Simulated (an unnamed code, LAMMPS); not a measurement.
# How settings change the result for Li+ FSI- in ethylene carbonate and dimethoxyethane at 300 K (182 atoms), part 2 of 3

Aim: see how far forces, energy, pressure and gap of Li+ FSI- in ethylene carbonate and dimethoxyethane at 300 K (182 atoms) move when the settings change, and what each change costs. A setting counts as converged where the r.m.s. difference of forces stays under 1 % of the r.m.s. force.

unnamed code; Kohn-Sham DFT, PBE+D4, PAW (set soft_2), plane waves.

The cell: 46 C, 36 O, 94 H, 1 N, 2 S, 2 F and 1 Li. The network of contacts between molecules at the start is that of the classical potential that made the cell. The density was typed from a rule of thumb and may lie off the real one at this temperature. Only the Γ point is sampled, in a cell whose shortest periodic width is 13 Å.

So far. Step 4 (Cutoff 350 eV): Forces differ from the reference by 25 meV/Å r.m.s., 2.6 % of their size, over a tolerance of 1 %; the energy by +30 meV/atom and the pressure by +0.16 GPa.

### Step 5. Support functions medium

The cell is solved in localised support functions. Besides, the program derives a nominal cutoff of 631 eV for this run, against the reference's 420.

This step: Kohn-Sham DFT, PBE+D4, PAW (set soft_2), localised support functions (medium) (unnamed code).

The input, input.yaml:

```yaml
crystal:
  lattice:
    - [12.66673, 0.0, 0.0]
    - [0.0, 12.66673, 0.0]
    - [0.0, 0.0, 12.66673]
  atoms:
    [... the 182 atom lines of step 3 ...]
kpoints:
  mp_grid: { grid: [1, 1, 1] }
hamiltonian:
  xc: pbe
  dispersion: d4
scf:
  occupations: { method: fixed }
  eigensolver: { kind: { support_functions: { accuracy: medium } } }
  max_iter: 150
output:
  forces: true
  stress: true
  populations: true
  dos:
    method: { smearing: { sigma: 0.08 } }
    de: 0.1
    projected: { site_lists: { C: [C], F: [F], H: [H], Li: [Li], "N": ["N"] } }
  eigenvalues: true
```

Started as:

```bash
> dft run input.yaml --threads 8 --pin off --max-ram 15872MiB --backend cpu --events-out ev --progress --plain --runs-dir out
```

Numbers of over 12 decimals in the logs are rounded to 6 here.

What it wrote:

```text
Warning: scf.eigensolver.kind.support_functions: disabling space-group detection — the functions' gradient is summed over unrotated k-points, so no spatial operation reduces the k-mesh or symmetrises the density; time reversal is kept, so that k and −k are solved as one point where they differ and the mesh holds both, and exact exchange and, on two spinor components, a DFT+U term hold to it where the run has them: [...]
Warning: basis.ecutwfc = 631 eV, auto-derived: no grid that the accuracy of the support functions lays serves the files at the lower one that their records recommend; a deck with other species or settings can derive another value
settings of this run that can trade accuracy for cost: scf.eigensolver.kind.support_functions [...]
[...]
Crystal: 182 atoms, lattice volume = 2032.327 Å³
Basis set: ecut = 631 eV, 72935 PW (Γ), exchange–correlation on 216×216×216 points (8 copies of the dense FFT grid, shifted against one another)
Bands: 317, of which v1, the nominal top of the filled ones, is band 264 counted from 1 (263 counted from 0)
Symmetry: 1 space group operations
k-points: 1
[...]
SCF iter   1: F=—  HF=-37513.437189 eV  |F-HF|=—  |Δ(HF+E_count)|=         —  Δρ=1.16e-1  dr2=2.56e2  ethr=1.00e-1
[...]
SCF iter  14: F=—  HF=-37462.259549 eV  |F-HF|=—  |Δ(HF+E_count)|=   1.34e-3  Δρ=1.27e-5  dr2=5.26e-6  ethr=5.17e-9  κ⁻¹=1.2e-4(r=7)
SCF iter  15: F=-37462.260561 eV  HF=-37462.260561 eV  |F-HF|=3.24e-7  |Δ(HF+E_count)|=   1.01e-3  Δρ=5.95e-6  dr2=1.30e-6  ethr=9.96e-10
SCF 1 converged in 15 iterations: F = -37462.278932 eV  dr2 = 1.30e-6
[...]
output.dos: on the support functions the solved levels are converged up to 6.273 eV from the Fermi level, so that the curves end at 5.808 eV, below the run's highest bands: a larger scf.n_extra_bands or scf.max_iter (beside forces or a stress its default or more) can extend them
SCF converged after 15 iterations
Stability not checked: this state was not tested for a lower state beside it, because the mixer in use, unlike msr1, does not test its closes by its own steps (another_mixer; see scf.mixing.algorithm and scf.lower_state_search)
Free energy (F): -37462.278932 eV
[...]
Internal energy: -37462.278932 eV  (E = F + TS)
E sigma→0 (E₀):  -37462.278932 eV
Fermi energy:    -0.617744 eV
[...]
Σ components = -37462.278932   (vs F -37462.278932, Δ=0.00e0)
--- Forces (eV/Å), atoms counted from 1 ---
  atom   1  C     -1.53079697     2.28040924    -0.16766668
  atom   2  O     -0.36459442    -1.75195243     0.58220514
  atom   3  C      0.27768520    -0.01734375     0.33130515
  atom   4  C     -0.27458328     0.40968586    -0.64724102
[...]
atom 182  Li     0.40649393    -0.48818977     0.18595267
  max |Σ_I F_I| component: 4.29e-4 eV/Å
--- Stress (GPa, compression-positive) ---
        1.708207      -0.624002       0.101872
       -0.624006       1.376332       0.116194
        0.101869       0.116194       1.550806
  P = ⅓ Tr σ = 1.5451 GPa (15.451 kbar)
--- Band table (eV) ---
[...]
--- Löwdin populations: 182 sites ---
  site symbol       q [e]
     0      C      4.2590
     1      O      6.3878
     2      C      4.0606
[...]
181     Li      2.2199
  spilling = 0.014539 (of n_electrons = 528.000000)
[...]
```

The job ended after 1.9 min (8 threads of Arm Neoverse V2, shared host; peak memory 4.4 GiB; 14 min of CPU time).

The program notes that the band table was not solved further than the SCF left it and it switched symmetry off.

Keys that differ from the reference: support_functions.accuracy = "medium" and scf.max_iter = 150.

Forces differ from the reference by 5.9 meV/Å r.m.s., 0.60 % of their size, within a tolerance of 1 %; the energy by -4.5 meV/atom and the pressure by -0.027 GPa. It took 1.9 min and 15 cycles; the reference's time can't be set against it, since the two runs asked for unlike analyses.

### Step 6. Cutoff 600 eV

A higher cutoff tests whether the basis of the reference is converged. It goes from 420 to 600 eV.

This step: Kohn-Sham DFT, PBE+D4, PAW (set soft_2), plane waves (unnamed code).

input.yaml, the sections that differ from step 5:

```yaml
scf:
  occupations: { method: fixed }
output:
  forces: true
  stress: true
  populations: true
  dos:
    method: { smearing: { sigma: 0.1 } }
    de: 0.1
    projected: { site_lists: { C: [C], F: [F], H: [H], Li: [Li], "N": ["N"] } }
  eigenvalues: true
basis:
  ecutwfc: "600 eV"
# crystal, kpoints, hamiltonian: as in step 5
```

What it wrote:

```text
[...]
Crystal: 182 atoms, lattice volume = 2032.327 Å³
Basis set: ecut = 600 eV, 67715 PW (Γ), exchange–correlation on 216×216×216 points (8 copies of the dense FFT grid, shifted against one another)
Bands: 446, of which v1, the nominal top of the filled ones, is band 264 counted from 1 (263 counted from 0)
Symmetry: 1 space group operations
[...]
k-points: 1
[...]
SCF iter   1: F=—  HF=-37462.376820 eV  |F-HF|=—  |Δ(HF+E_count)|=         —  Δρ=5.71e-3  dr2=9.55e-1  ethr=1.77e-3  ⟨swp⟩=4.0  Hψ=1678  notcnv=0  defer=177
[...]
SCF iter  10: F=—  HF=-37462.114419 eV  |F-HF|=—  |Δ(HF+E_count)|=   1.38e-7  Δρ=3.15e-6  dr2=2.01e-7  ethr=1.68e-10  ⟨swp⟩=2.0  Hψ=528  notcnv=0  defer=177
SCF iter  11: F=-37462.114419 eV  HF=-37462.114419 eV  |F-HF|=1.75e-8  |Δ(HF+E_count)|=   4.65e-8  Δρ=1.22e-6  dr2=3.07e-8  ethr=1.89e-11  ⟨swp⟩=17.0  Hψ=3244  notcnv=0
SCF 1 converged in 11 iterations: F = -37462.114419 eV  dr2 = 3.07e-8
[...]
SCF converged after 11 iterations
Free energy (F): -37462.114419 eV
[...]
Internal energy: -37462.114419 eV  (E = F + TS)
E sigma→0 (E₀):  -37462.114419 eV
Fermi energy:    -0.617739 eV
[...]
Σ components = -37462.114419   (vs F -37462.114419, Δ=0.00e0)
--- Forces (eV/Å), atoms counted from 1 ---
  atom   1  C     -1.53142833     2.27928175    -0.16802939
  atom   2  O     -0.36503671    -1.75003184     0.58052075
  atom   3  C      0.27779103    -0.01753837     0.33181532
  atom   4  C     -0.27501636     0.40976726    -0.64724271
[...]
atom 182  Li     0.40682902    -0.48826287     0.18570496
  max |Σ_I F_I| component: 3.54e-5 eV/Å
--- Stress (GPa, compression-positive) ---
        1.712193      -0.623945       0.101478
       -0.623945       1.381586       0.115331
        0.101479       0.115330       1.555957
  P = ⅓ Tr σ = 1.5499 GPa (15.499 kbar)
--- Band table (eV) ---
[...]
--- Löwdin populations: 182 sites ---
  site symbol       q [e]
     0      C      4.2589
     1      O      6.3876
     2      C      4.0606
[...]
181     Li      2.2199
  spilling = 0.014540 (of n_electrons = 528.000000)
```

The job ended after 35 s (8 threads; peak memory 4.6 GiB; 4.4 min of CPU time).

Forces differ from the reference by 5.3 meV/Å r.m.s., 0.54 % of their size, within a tolerance of 1 %; the energy by -3.6 meV/atom and the pressure by -0.022 GPa. It took 35 s and 11 cycles; the reference's time can't be set against it, since the two runs asked for unlike analyses.

### Step 7. Support functions high

With localised support functions most steps grow linearly with size, though the diagonalisation grows faster unless the density matrix is cut; this run measures error and cost at this size.

This step: Kohn-Sham DFT, PBE+D4, PAW (set soft_2), localised support functions (high) (unnamed code).

input.yaml: that of step 6 with these lines changed.

```diff
@@ -14,2 +14,4 @@
   occupations: { method: fixed }
+  eigensolver: { kind: { support_functions: { accuracy: high } } }
+  max_iter: 150
 output:
@@ -23,3 +25 @@
   eigenvalues: true
-basis:
-  ecutwfc: "600 eV"
```

What it wrote:

```text
Warning: scf.eigensolver.kind.support_functions: disabling space-group detection — the functions' gradient is summed over unrotated k-points, so no spatial operation reduces the k-mesh or symmetrises the density; time reversal is kept, so that k and −k are solved as one point where they differ and the mesh holds both, and exact exchange and, on two spinor components, a DFT+U term hold to it where the run has them: [...]
Warning: basis.ecutwfc = 795 eV, auto-derived: no grid that the accuracy of the support functions lays serves the files at the lower one that their records recommend; a deck with other species or settings can derive another value
settings of this run that can trade accuracy for cost: scf.eigensolver.kind.support_functions [...]
Engine: dft, aarch64-unknown-linux-gnu
Pseudopotentials: kind: paw
Pseudopotential: C, paw, valence charge 4, recommended cutoff 420 eV (normal), C.paw
Pseudopotential: O, paw, valence charge 6, recommended cutoff 420 eV (normal), O.paw
Pseudopotential: H, paw, valence charge 1, recommended cutoff 420 eV (normal), H.paw
Pseudopotential: N, paw, valence charge 5, recommended cutoff 420 eV (normal), N.paw
Pseudopotential: S, paw, valence charge 6, recommended cutoff 420 eV (normal), S.paw
Pseudopotential: F, paw, valence charge 7, recommended cutoff 420 eV (normal), F.paw
Pseudopotential: Li, paw, valence charge 3, recommended cutoff 420 eV (normal), Li.paw
[... 5 lines on functional and potentials left out ...]
Error: memory limit exceeded: the `scf loop` phase needs 18.42 GiB against the run's memory maximum of 15.50 GiB; largest carriers: support functions 12.22 GiB, kept support functions 2.28 GiB, density mixer 1.20 GiB, ion tables 1.05 GiB, unmodelled-tail allowance 0.47 GiB; [...]
with nothing else changed it takes a maximum of at least 18.43 GiB, with nothing to spare, and 20.27 GiB leaves up to a tenth: --max-ram 20.27GiB where that set the maximum, else more of the term that did, and with no share typed, where 20.27 GiB is over 0.88 of the host's memory or its container's limit, [...]
```

Run time: 6.8 s. Hardware: 8 threads; peak memory 1.1 GiB.

The run ended with an error.

The program's message: “Error: memory limit exceeded: the `scf loop` phase needs 18.42 GiB against the run's memory maximum of 15.50 GiB; largest carriers: support functions 12.22 GiB, kept support functions 2.28 GiB, densit …”

The refusal is over memory: the job needs 18.42 GiB where 15.50 GiB were allowed.

### Step 8. Support functions high

After the refusal for memory the run is tried again with basis.xc_grid typed, in the hope of saving memory. Against the reference, the basis becomes support functions and the exchange-correlation grid changes.

input.yaml: that of step 7 with these lines changed.

```diff
@@ -25 +25,3 @@
   eigenvalues: true
+basis:
+  xc_grid: 1
```

What it wrote:

```text
Warning: scf.eigensolver.kind.support_functions: disabling space-group detection — the functions' gradient is summed over unrotated k-points, so no spatial operation reduces the k-mesh or symmetrises the density; time reversal is kept, so that k and −k are solved as one point where they differ and the mesh holds both, and exact exchange and, on two spinor components, a DFT+U term hold to it where the run has them: [...]
Warning: basis.ecutwfc = 795 eV, auto-derived: no grid that the accuracy of the support functions lays serves the files at the lower one that their records recommend; a deck with other species or settings can derive another value
Warning: support functions under the default level of basis.xc_grid: at basis.xc_grid: 1 exchange and correlation are summed on fewer points, where forces can miss the bounds of the functions' level; take no difference of energies between a run at 1 and one at another level, and run at basis.xc_grid: [...]
settings of this run that can trade accuracy for cost: scf.eigensolver.kind.support_functions [...]
Engine: dft, aarch64-unknown-linux-gnu
Pseudopotentials: kind: paw
Pseudopotential: C, paw, valence charge 4, recommended cutoff 420 eV (normal), C.paw
Pseudopotential: O, paw, valence charge 6, recommended cutoff 420 eV (normal), O.paw
Pseudopotential: H, paw, valence charge 1, recommended cutoff 420 eV (normal), H.paw
Pseudopotential: N, paw, valence charge 5, recommended cutoff 420 eV (normal), N.paw
Pseudopotential: S, paw, valence charge 6, recommended cutoff 420 eV (normal), S.paw
Pseudopotential: F, paw, valence charge 7, recommended cutoff 420 eV (normal), F.paw
Pseudopotential: Li, paw, valence charge 3, recommended cutoff 420 eV (normal), Li.paw
[... 5 lines on functional and potentials left out ...]
Error: memory limit exceeded: the `scf loop` phase needs 18.33 GiB against the run's memory maximum of 15.50 GiB; largest carriers: support functions 12.22 GiB, kept support functions 2.28 GiB, density mixer 1.20 GiB, iteration grids 0.76 GiB, ion tables 0.68 GiB; wavefunction blocks cannot be spilled: a run on support functions holds no wavefunction block
with nothing else changed it takes a maximum of at least 18.33 GiB, with nothing to spare, and 20.16 GiB leaves up to a tenth: --max-ram 20.16GiB where that set the maximum, else more of the term that did, and with no share typed, where 20.16 GiB is over 0.88 of the host's memory or its container's limit, [...]
```

The job ended after 6.8 s (8 threads; peak memory 1 GiB).

The run ended with an error.

The program's message: “Error: memory limit exceeded: the `scf loop` phase needs 18.33 GiB against the run's memory maximum of 15.50 GiB; largest carriers: support functions 12.22 GiB, kept support functions 2.28 GiB, densit …”

The refusal is over memory: the job needs 18.33 GiB where 15.50 GiB were allowed.

Runs without a result: support functions high (refused); support functions high (refused).

### Step 9. What each setting buys

Differences are against the plane-wave reference (Kohn-Sham DFT, PBE+D4, PAW (set soft_2), plane waves), whose r.m.s. force component is 0.974 eV/Å. Energies are set beside the reference only for runs with its functional, potentials and electron count. The program adds a Pulay correction for the finite basis to its stress, so pressure follows the cutoff otherwise than in a code without one. Times are for 8 threads of Arm Neoverse V2, shared host. The reference's time includes ELF and grids, which some other runs skip.

```
                     run  Δ force, r.m.s. (meV/Å)  share of r.m.s. force (%)  Δ energy (meV/atom)  Δ pressure (GPa)  Δ gap (eV)  cycles     time  host memory (GiB)
               reference                        -                          -                    -                 -           -      11     23 s                2.9
           cutoff 350 eV                     25.0                       2.57                 30.4             0.156      4.0e-4      11     18 s                2.3
support functions medium                     5.87                      0.603                -4.50            -0.027     -1.0e-4      15  1.9 min                4.4
           cutoff 600 eV                     5.26                      0.540                -3.59           -0.0222      3.0e-4      11     35 s                4.6
```

(Part 2 of 3 ends here.)

[Logs are printed without paths, hosts, clocks, repeated set-up lines and the standing remarks that a program may print on its own settings, such as how far it seeks lower states.]

[Hosts, paths, dates, database ids (printed as entryN), source tags and the programs' standing remarks are cut or masked in the printed files.]
